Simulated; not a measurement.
**From PBEsol to G0W0: GaSi2P (zincblende [110] superlattice) (Pm)**

How far does one-shot GW move the PBEsol gap of GaSi2P (zincblende [110] superlattice) (Pm)?

Calculated with an electronic-structure code; PBEsol, then G0W0 on it, plane waves, PAW.

The structure was built from a prototype and need not be the compound's stable phase.

## 1. The structure

Symmetry: Pm, No. 6, monoclinic system. Conventional cell: a = 5.439 Å, b = 3.846 Å, c = 7.692 Å, α = 90.00°, β = 90.00°, γ = 90.00°. Nearest to Ga lie 1 Si at 2.35 Å and 3 P at 2.36 Å. Nearest to P lie 1 Si at 2.35 Å and 3 Ga at 2.36 Å. Nearest to Ga lie 3 P at 2.36 Å and 1 Si at 2.36 Å. P has 3 Ga at 2.36 Å and 1 Si at 2.36 Å nearest. Si has 3 Si at 2.35 to 2.36 Å and 1 P at 2.36 Å nearest. Nearest to Si lie 3 Si at 2.35 to 2.36 Å and 1 Ga at 2.36 Å. It derives from GaP. Farther neighbours are not listed.

The start is a generated structure, not a measured one.

The logs state that the PAW files were generated under PBE.

## 2. Relaxing the structure

The structure is relaxed first.

This step: DFT, PBEsol, plane waves, PAW; PAW set soft_1.

input.yaml

```yaml
crystal:
  lattice:
    - [3.8458194326, 0.0, 0.0]
    - [0.0, 5.43881, 0.0]
    - [0.0, 0.0, 7.6916743988]
  atoms:
    - { symbol: Ga, position: [0.0, 0.0, 0.1244626607] }
    - { symbol: P, position: [0.5, 0.25, 0.1244626607] }
    - { symbol: Ga, position: [0.5, 0.5, 0.3755373393] }
    - { symbol: P, position: [0.0, 0.75, 0.3755373393] }
    - { symbol: Si, position: [0.0, 0.0, 0.626612018] }
    - { symbol: Si, position: [0.5, 0.25, 0.626612018] }
    - { symbol: Si, position: [0.5, 0.5, 0.8755373393] }
    - { symbol: Si, position: [0.0, 0.75, 0.8755373393] }
kpoints:
  mp_grid: { grid: [6, 4, 4] }
hamiltonian:
  xc: pbesol
  pseudopotentials: { kind: paw, paw: { folder: soft_1 }, xc_functional: pbe }
scf:
  occupations: { method: fermi_dirac, width: 0.02 }
relax:
  f_tol: 0.015
  max_steps: 100
  cell: {}
output:
  write_density: true
  write_potential: true
  elf: true
  volumetric_format: npy
```

The run is started by

```
dft run input.yaml --threads 4 --pin off --max-ram 17510MiB --backend cpu --events-out ev --progress --plain --runs-dir out
```

Numbers of over 12 decimals in the logs are rounded to 6 here.

Output:

```text
Engine: dft, aarch64-unknown-linux-gnu
Pseudopotentials: kind: paw
Pseudopotential: Ga, paw, valence charge 13, recommended cutoff 420 eV (normal), soft_1/Ga.paw
Pseudopotential: P, paw, valence charge 5, recommended cutoff 420 eV (normal), soft_1/P.paw
Pseudopotential: Si, paw, valence charge 4, recommended cutoff 420 eV (normal), soft_1/Si.paw
Functional definition: PBEsol
  exchange = pbesol_x
  correlation = pbesol_c
Crystal: 8 atoms, lattice volume = 160.884 Å³
Basis set: ecut = 420 eV, 3123 PW (Γ), exchange–correlation on 54×80×108 points (8 copies of the dense FFT grid, shifted against one another)
Bands: 34, of which v1, the nominal top of the filled ones, is band 26 counted from 1 (25 counted from 0)
Symmetry: 2 space group operations
Space group: Pm (ITA 6), of the structure as read, at distance tolerance 5.4e-5 Å
k-points: 40 of 96 (time reversal used)
Non-local potential: Ga, projectors of the file, l = 0: 2, l = 1: 2, l = 2: 3, l = 3: 1
Non-local potential: P, projectors of the file, l = 0: 2, l = 1: 2, l = 2: 1
Non-local potential: Si, projectors of the file, l = 0: 2, l = 1: 2, l = 2: 1
PAW form: soft (Blöchl's): semilocal exchange-correlation on the pseudo side does not see the compensation charge
PAW frozen core: Ga, regenerated for the run's functional, and the local potential with it (the file was generated under x = pbe(κ = 0.804, μ = 0.219515), c = pbe(β = 0.066725))
PAW frozen core: P, regenerated for the run's functional, and the local potential with it (the file was generated under x = pbe(κ = 0.804, μ = 0.219515), c = pbe(β = 0.066725))
PAW frozen core: Si, regenerated for the run's functional, and the local potential with it (the file was generated under x = pbe(κ = 0.804, μ = 0.219515), c = pbe(β = 0.066725))
PAW one-centre angular grid: Ga, 590 points (default); XC on 64 Gauss nodes
PAW one-centre angular grid: P, 110 points (default); XC on 64 Gauss nodes
PAW one-centre angular grid: Si, 110 points (default); XC on 64 Gauss nodes
Initial density: superposition of atomic densities (chi_scale 0.1, normalization cell, long waves kept (reshape's long-wave potential 0.06 eV rms))
Initial wavefunctions: pseudopotential atomic-orbital guess
Functional: x = pbesol(κ = 0.804, μ = 0.123457), c = pbesol(β = 0.046)
SCF iter   1: F=—  HF=-11454.585196 eV  |F-HF|=—  |Δ(HF+E_count)|=         —  Δρ=4.53e-2  dr2=3.07e0  ethr=3.10e-3  ⟨swp⟩=8.9  Hψ=7372  notcnv=0
preconditioner: auto → Resta (q_TF=auto, 2.260 Å⁻¹)  ε∞=4.2  [insulator: Δε(μ)=1.044 eV  Ē_g=11.717 eV  σ=0.020 eV  W_gap=1.00  n_scr=32 (ndim 8)  ℏωp=21.1 eV  f_vac=0.000  D(μ)=0.00/eV (n_scr^D=0)  ε∞_Penn≈4.2]
SCF iter   2: F=—  HF=-11453.987870 eV  |F-HF|=—  |Δ(HF+E_count)|=   5.97e-1  Δρ=2.58e-2  dr2=9.25e-1  ethr=3.10e-3  ⟨swp⟩=2.5  Hψ=1950  notcnv=0  defer=109
SCF iter   3: F=—  HF=-11453.777017 eV  |F-HF|=—  |Δ(HF+E_count)|=   2.11e-1  Δρ=4.66e-3  dr2=2.85e-2  ethr=1.78e-3  ⟨swp⟩=3.3  Hψ=2531  notcnv=0  defer=109
SCF iter   4: F=—  HF=-11453.755932 eV  |F-HF|=—  |Δ(HF+E_count)|=   2.11e-2  Δρ=1.89e-3  dr2=7.44e-3  ethr=5.49e-5  ⟨swp⟩=3.2  Hψ=2725  notcnv=0  defer=109
SCF iter   5: F=—  HF=-11453.755655 eV  |F-HF|=—  |Δ(HF+E_count)|=   2.77e-4  Δρ=7.01e-4  dr2=9.64e-4  ethr=1.43e-5  ⟨swp⟩=2.0  Hψ=2503  notcnv=0  defer=109
SCF iter   6: F=—  HF=-11453.756449 eV  |F-HF|=—  |Δ(HF+E_count)|=   7.94e-4  Δρ=1.28e-4  dr2=3.05e-5  ethr=1.85e-6  ⟨swp⟩=2.6  Hψ=2129  notcnv=0  defer=109
SCF iter   7: F=—  HF=-11453.756485 eV  |F-HF|=—  |Δ(HF+E_count)|=   3.63e-5  Δρ=1.98e-5  dr2=6.31e-7  ethr=5.87e-8  ⟨swp⟩=2.4  Hψ=2291  notcnv=0  defer=109
SCF iter   8: F=-11453.756486 eV  HF=-11453.756486 eV  |F-HF|=4.06e-9  |Δ(HF+E_count)|=   8.64e-7  Δρ=6.75e-6  dr2=4.87e-8  ethr=1.92e-10  ⟨swp⟩=10.7  Hψ=9826  notcnv=0
SCF 1 converged in 8 iterations: F = -11453.756486 eV  dr2 = 4.87e-8
  greatest PAW one-centre occupation: 0.994 electrons in one spin orbital (limit 2), on the Ga atom at site 2 (counted from 0), in its partial waves of l = 2
relax step   1: F+E_penalty+E_count = -11453.75648574 eV  Δ(F+E_penalty+E_count) = +0.000e0 eV  max|allowed force component| = 7.367e-1 eV/Å  Δτ_max = 0.0000 Å  P = -0.160 GPa  Ω = 160.884 Å³  (8 SCF iters, dr2 threshold 1.00e-7 eV, accepted)
[...]
relax step   2: F+E_penalty+E_count = -11453.86954709 eV  Δ(F+E_penalty+E_count) = -1.131e-1 eV  max|allowed force component| = 3.124e-1 eV/Å  Δτ_max = 0.0847 Å  P = -0.137 GPa  Ω = 160.655 Å³  energy of the carried Pulay correction = +1.733e-5 eV  (6 SCF iters, dr2 threshold 8.00e-7 eV, accepted)
[...]
relax step   3: F+E_penalty+E_count = -11453.88297052 eV  Δ(F+E_penalty+E_count) = -1.342e-2 eV  max|allowed force component| = 3.148e-2 eV/Å  Δτ_max = 0.0157 Å  P = +0.043 GPa  Ω = 160.455 Å³  energy of the carried Pulay correction = +3.237e-5 eV  (5 SCF iters, dr2 threshold 8.00e-7 eV, accepted)
[...]
relax step   4: F+E_penalty+E_count = -11453.88376846 eV  Δ(F+E_penalty+E_count) = -7.979e-4 eV  max|allowed force component| = 1.534e-2 eV/Å  Δτ_max = 0.0074 Å  P = -0.010 GPa  Ω = 160.561 Å³  energy of the carried Pulay correction = +2.437e-5 eV  (5 SCF iters, dr2 threshold 6.19e-8 eV, accepted)
[...]
relax step   5: F+E_penalty+E_count = -11453.88390923 eV  Δ(F+E_penalty+E_count) = -1.408e-4 eV  max|allowed force component| = 2.583e-3 eV/Å  Δτ_max = 0.0043 Å  P = +0.006 GPa  Ω = 160.528 Å³  energy of the carried Pulay correction = +2.692e-5 eV  (6 SCF iters, dr2 threshold 1.47e-8 eV, accepted)
[...]
relax step   6: F+E_penalty+E_count = -11453.88387911 eV  Δ(F+E_penalty+E_count) = +3.012e-5 eV  max|allowed force component| = 2.570e-3 eV/Å  Δτ_max = 0.0000 Å  P = +0.006 GPa  Ω = 160.528 Å³  stress off target by 2.32e-2 GPa  SCF on the basis re-selected at this cell (its energy is not comparable with the rows above)  (5 SCF iters)
basis re-selected at this cell: Δ(F+E_penalty+E_count) = +3.012e-5 eV, ΔP = +0.000 GPa vs the last step (what re-selecting the basis moved, of the pressure what is left beyond the Pulay correction that the steps carried, after the strain that the cell walked since its last selection, with what the two solves' SCF thresholds leave and, on support functions, any second-order correction that the steps lacked; it is no m [...]
SCF converged after 5 iterations
Free energy (F): -11453.883879 eV
Harris-Foulkes:  -11453.883879 eV  (|F-HF|=2.00e-11)
Internal energy: -11453.883879 eV  (E = F + TS)
E sigma→0 (E₀):  -11453.883879 eV
Fermi energy:    7.138376 eV
--- Per-component energies (eV) ---
  E_band       = -111.464576
  E_kinetic    = 524.222201
  E_local      = -4167.413729  (includes V_loc(G=0)·N_el)
  E_nonlocal   = -27.966781
  E_hartree    = 2410.217292
  E_xc         = -494.193398
  E_vxc        = -426.148032  (∫ρ·V_xc dr)
  E_paw        = -6980.712986  (= ΣΔE_a)
  E_vpaw       = -834.592315  (= ΣTr[D̂ρ^β])
  E_aug_tail   = -0.000261  (compensation charges beyond the density's cutoff)
  E_ewald      = -2719.980611
  E_core_change = 1.944393  (= ΣΔE_core)
  E_smearing   = -0.000000  (= −TS)
  E_closure    = -0.000000  (closes the sum)
  Σ components = -11453.883879   (vs F -11453.883879, Δ=0.00e0)
--- Forces (eV/Å), atoms counted from 1 ---
  atom   1  Ga     0.00000000    -0.00053470    -0.00255841
  atom   2  P      0.00000000    -0.00009855     0.00184820
  atom   3  Ga     0.00000000    -0.00052034     0.00256959
  atom   4  P      0.00000000    -0.00008062    -0.00185778
  atom   5  Si     0.00000000    -0.00037460    -0.00010908
  atom   6  Si     0.00000000     0.00098443    -0.00013304
  atom   7  Si     0.00000000    -0.00035704     0.00007377
  atom   8  Si     0.00000000     0.00098177     0.00016672
  max |Σ_I F_I| component: 3.52e-7 eV/Å
--- Stress (GPa, compression-positive) ---
        0.023226       0.000000       0.000000
        0.000000       0.009297       0.000055
        0.000000       0.000055      -0.014764
  P = ⅓ Tr σ = 0.0059 GPa (0.059 kbar)
--- Band table (eV; the first three rows and the last of 40) ---
  k-point 0: bands = [... 22 lower, 5.3997, 6.6078, 6.7042, 6.7380, 7.5830, 7.7250, 8.8208, 9.4865, ... 4 higher]
  k-point 1: bands = [... 22 lower, 5.5512, 5.8863, 6.2223, 6.6647, 7.7429, 8.7400, 8.7712, 9.5309, ... 4 higher]
  k-point 2: bands = [... 22 lower, 5.0132, 5.3670, 6.2442, 6.5046, 7.9197, 8.4114, 9.6423, 9.7575, ... 4 higher]
  k-point 39: bands = [... 22 lower, 4.4324, 4.4324, 4.7441, 4.7441, 9.6459, 9.6459, 9.9373, 9.9373, ... 4 higher]
--- Relaxed structure (5 steps of the walk, 5 accepted, 1 SCFs on fresh bases) ---
  F+E_penalty+E_count = -11453.88387911 eV   max|allowed force component| = 2.570e-3 eV/Å   (the final SCF, on the basis selected at the relaxed cell)
  cell:  # Å, volume = 160.5276 Å³
    - [3.842152, 0.0, 0.0]
    - [0.0, 5.437524, -2.7722892555425163e-6]
    - [0.0, -3.92062717633539e-6, 7.683764]
  atoms:
    - { symbol: Ga, position: [0.0, 0.010550, 0.119567] }
    - { symbol: P, position: [0.5, 0.265858, 0.126307] }
    - { symbol: Ga, position: [0.5, 0.510550, 0.381507] }
    - { symbol: P, position: [0.0, 0.765858, 0.374768] }
    - { symbol: Si, position: [0.0, -0.012435, 0.625189] }
    - { symbol: Si, position: [0.5, 0.236027, 0.627520] }
    - { symbol: Si, position: [0.5, 0.487565, 0.875886] }
    - { symbol: Si, position: [0.0, 0.736027, 0.873555] }
```

Elapsed: 29 s, on 4 threads of Arm Neoverse V2, shared host; peak memory 0.54 GiB.

The steps of the relaxation:

```
step  energy less that of the first step (eV)  largest force component (eV/Å)  pressure (GPa)  volume (Å³)
   1                                   0.0000                          0.7367           -0.16       160.88
   2                                  -0.1131                          0.3124           -0.14       160.65
   3                                  -0.1265                          0.0315            0.04       160.46
   4                                  -0.1273                          0.0153           -0.01       160.56
   5                                  -0.1274                          0.0026            0.01       160.53
  6*                                  -0.1274                          0.0026            0.01       160.53
```

Relaxation steps marked * repeat the geometry before them on a plane-wave basis chosen anew for their cell, so energy and pressure can jump there.

The run keeps the 2 symmetry operations that it works with, so distortions that break them were not tested.

```
     cell as run  before  after  change
           a (Å)   3.846  3.842  -0.1 %
           b (Å)   5.439  5.438  -0.0 %
           c (Å)   7.692  7.684  -0.1 %
volume (Å³/atom)   20.11  20.07  -0.2 %
```

The atoms that moved most (Å, as changes of fractional coordinates times the final cell):

```
atom     dx      dy      dz  length
  P2  0.000   0.086   0.014   0.087
  P4  0.000   0.086  -0.006   0.086
 Si8  0.000  -0.076  -0.015   0.077
 Si6  0.000  -0.076   0.007   0.076
 Ga3  0.000   0.057   0.046   0.073
 Ga1  0.000   0.057  -0.038   0.069
 Si5  0.000  -0.068  -0.011   0.068
 Si7  0.000  -0.068   0.003   0.068
```

Final coordinates:

```cif
data_structure
_symmetry_space_group_name_H-M 'P 1'
_symmetry_Int_Tables_number 1
_cell_length_a 3.8422
_cell_length_b 5.4375
_cell_length_c 7.6838
_cell_angle_alpha 90.000
_cell_angle_beta 90.000
_cell_angle_gamma 90.000
_cell_volume 160.53
loop_
_atom_site_label
_atom_site_type_symbol
_atom_site_fract_x
_atom_site_fract_y
_atom_site_fract_z
_atom_site_occupancy
Ga1 Ga 0.00000 0.01055 0.11957 1
P2 P 0.50000 0.26586 0.12631 1
Ga3 Ga 0.50000 0.51055 0.38151 1
P4 P 0.00000 0.76586 0.37477 1
Si5 Si 0.00000 0.98757 0.62519 1
Si6 Si 0.50000 0.23603 0.62752 1
Si7 Si 0.50000 0.48756 0.87589 1
Si8 Si 0.00000 0.73603 0.87355 1
```

(Continued in part 2 of 3.)

[Paths, hosts, dates, memory and timing lines, banners, echoed tables and standing remarks are left out of the program output.]

[Logs are printed without paths, hosts, clocks, repeated set-up lines and the standing remarks that a program may print on its own settings, such as how far it seeks lower states.]

[Runs of the session that timed out or met a known fault of the program may be left out.]

[Cells called generated may have been cut or substituted from an entry of the Crystallography Open Database or the Materials Project.]

[Hosts, paths, dates, database ids (printed as entryN), source tags and the programs' standing remarks are cut or masked in the printed files.]

[Where an RPA ε∞ is given, it is that of the G0W0 mesh and is not shown converged in it. Names of k-points follow the symmetry that the program found, which can be lower than the space group named. Band edges on a path are those of the sampled points; other points can move an edge, and change direct to indirect where valleys lie close.]

[Hybrid gaps are those of their k-mesh and are not shown converged in it.]
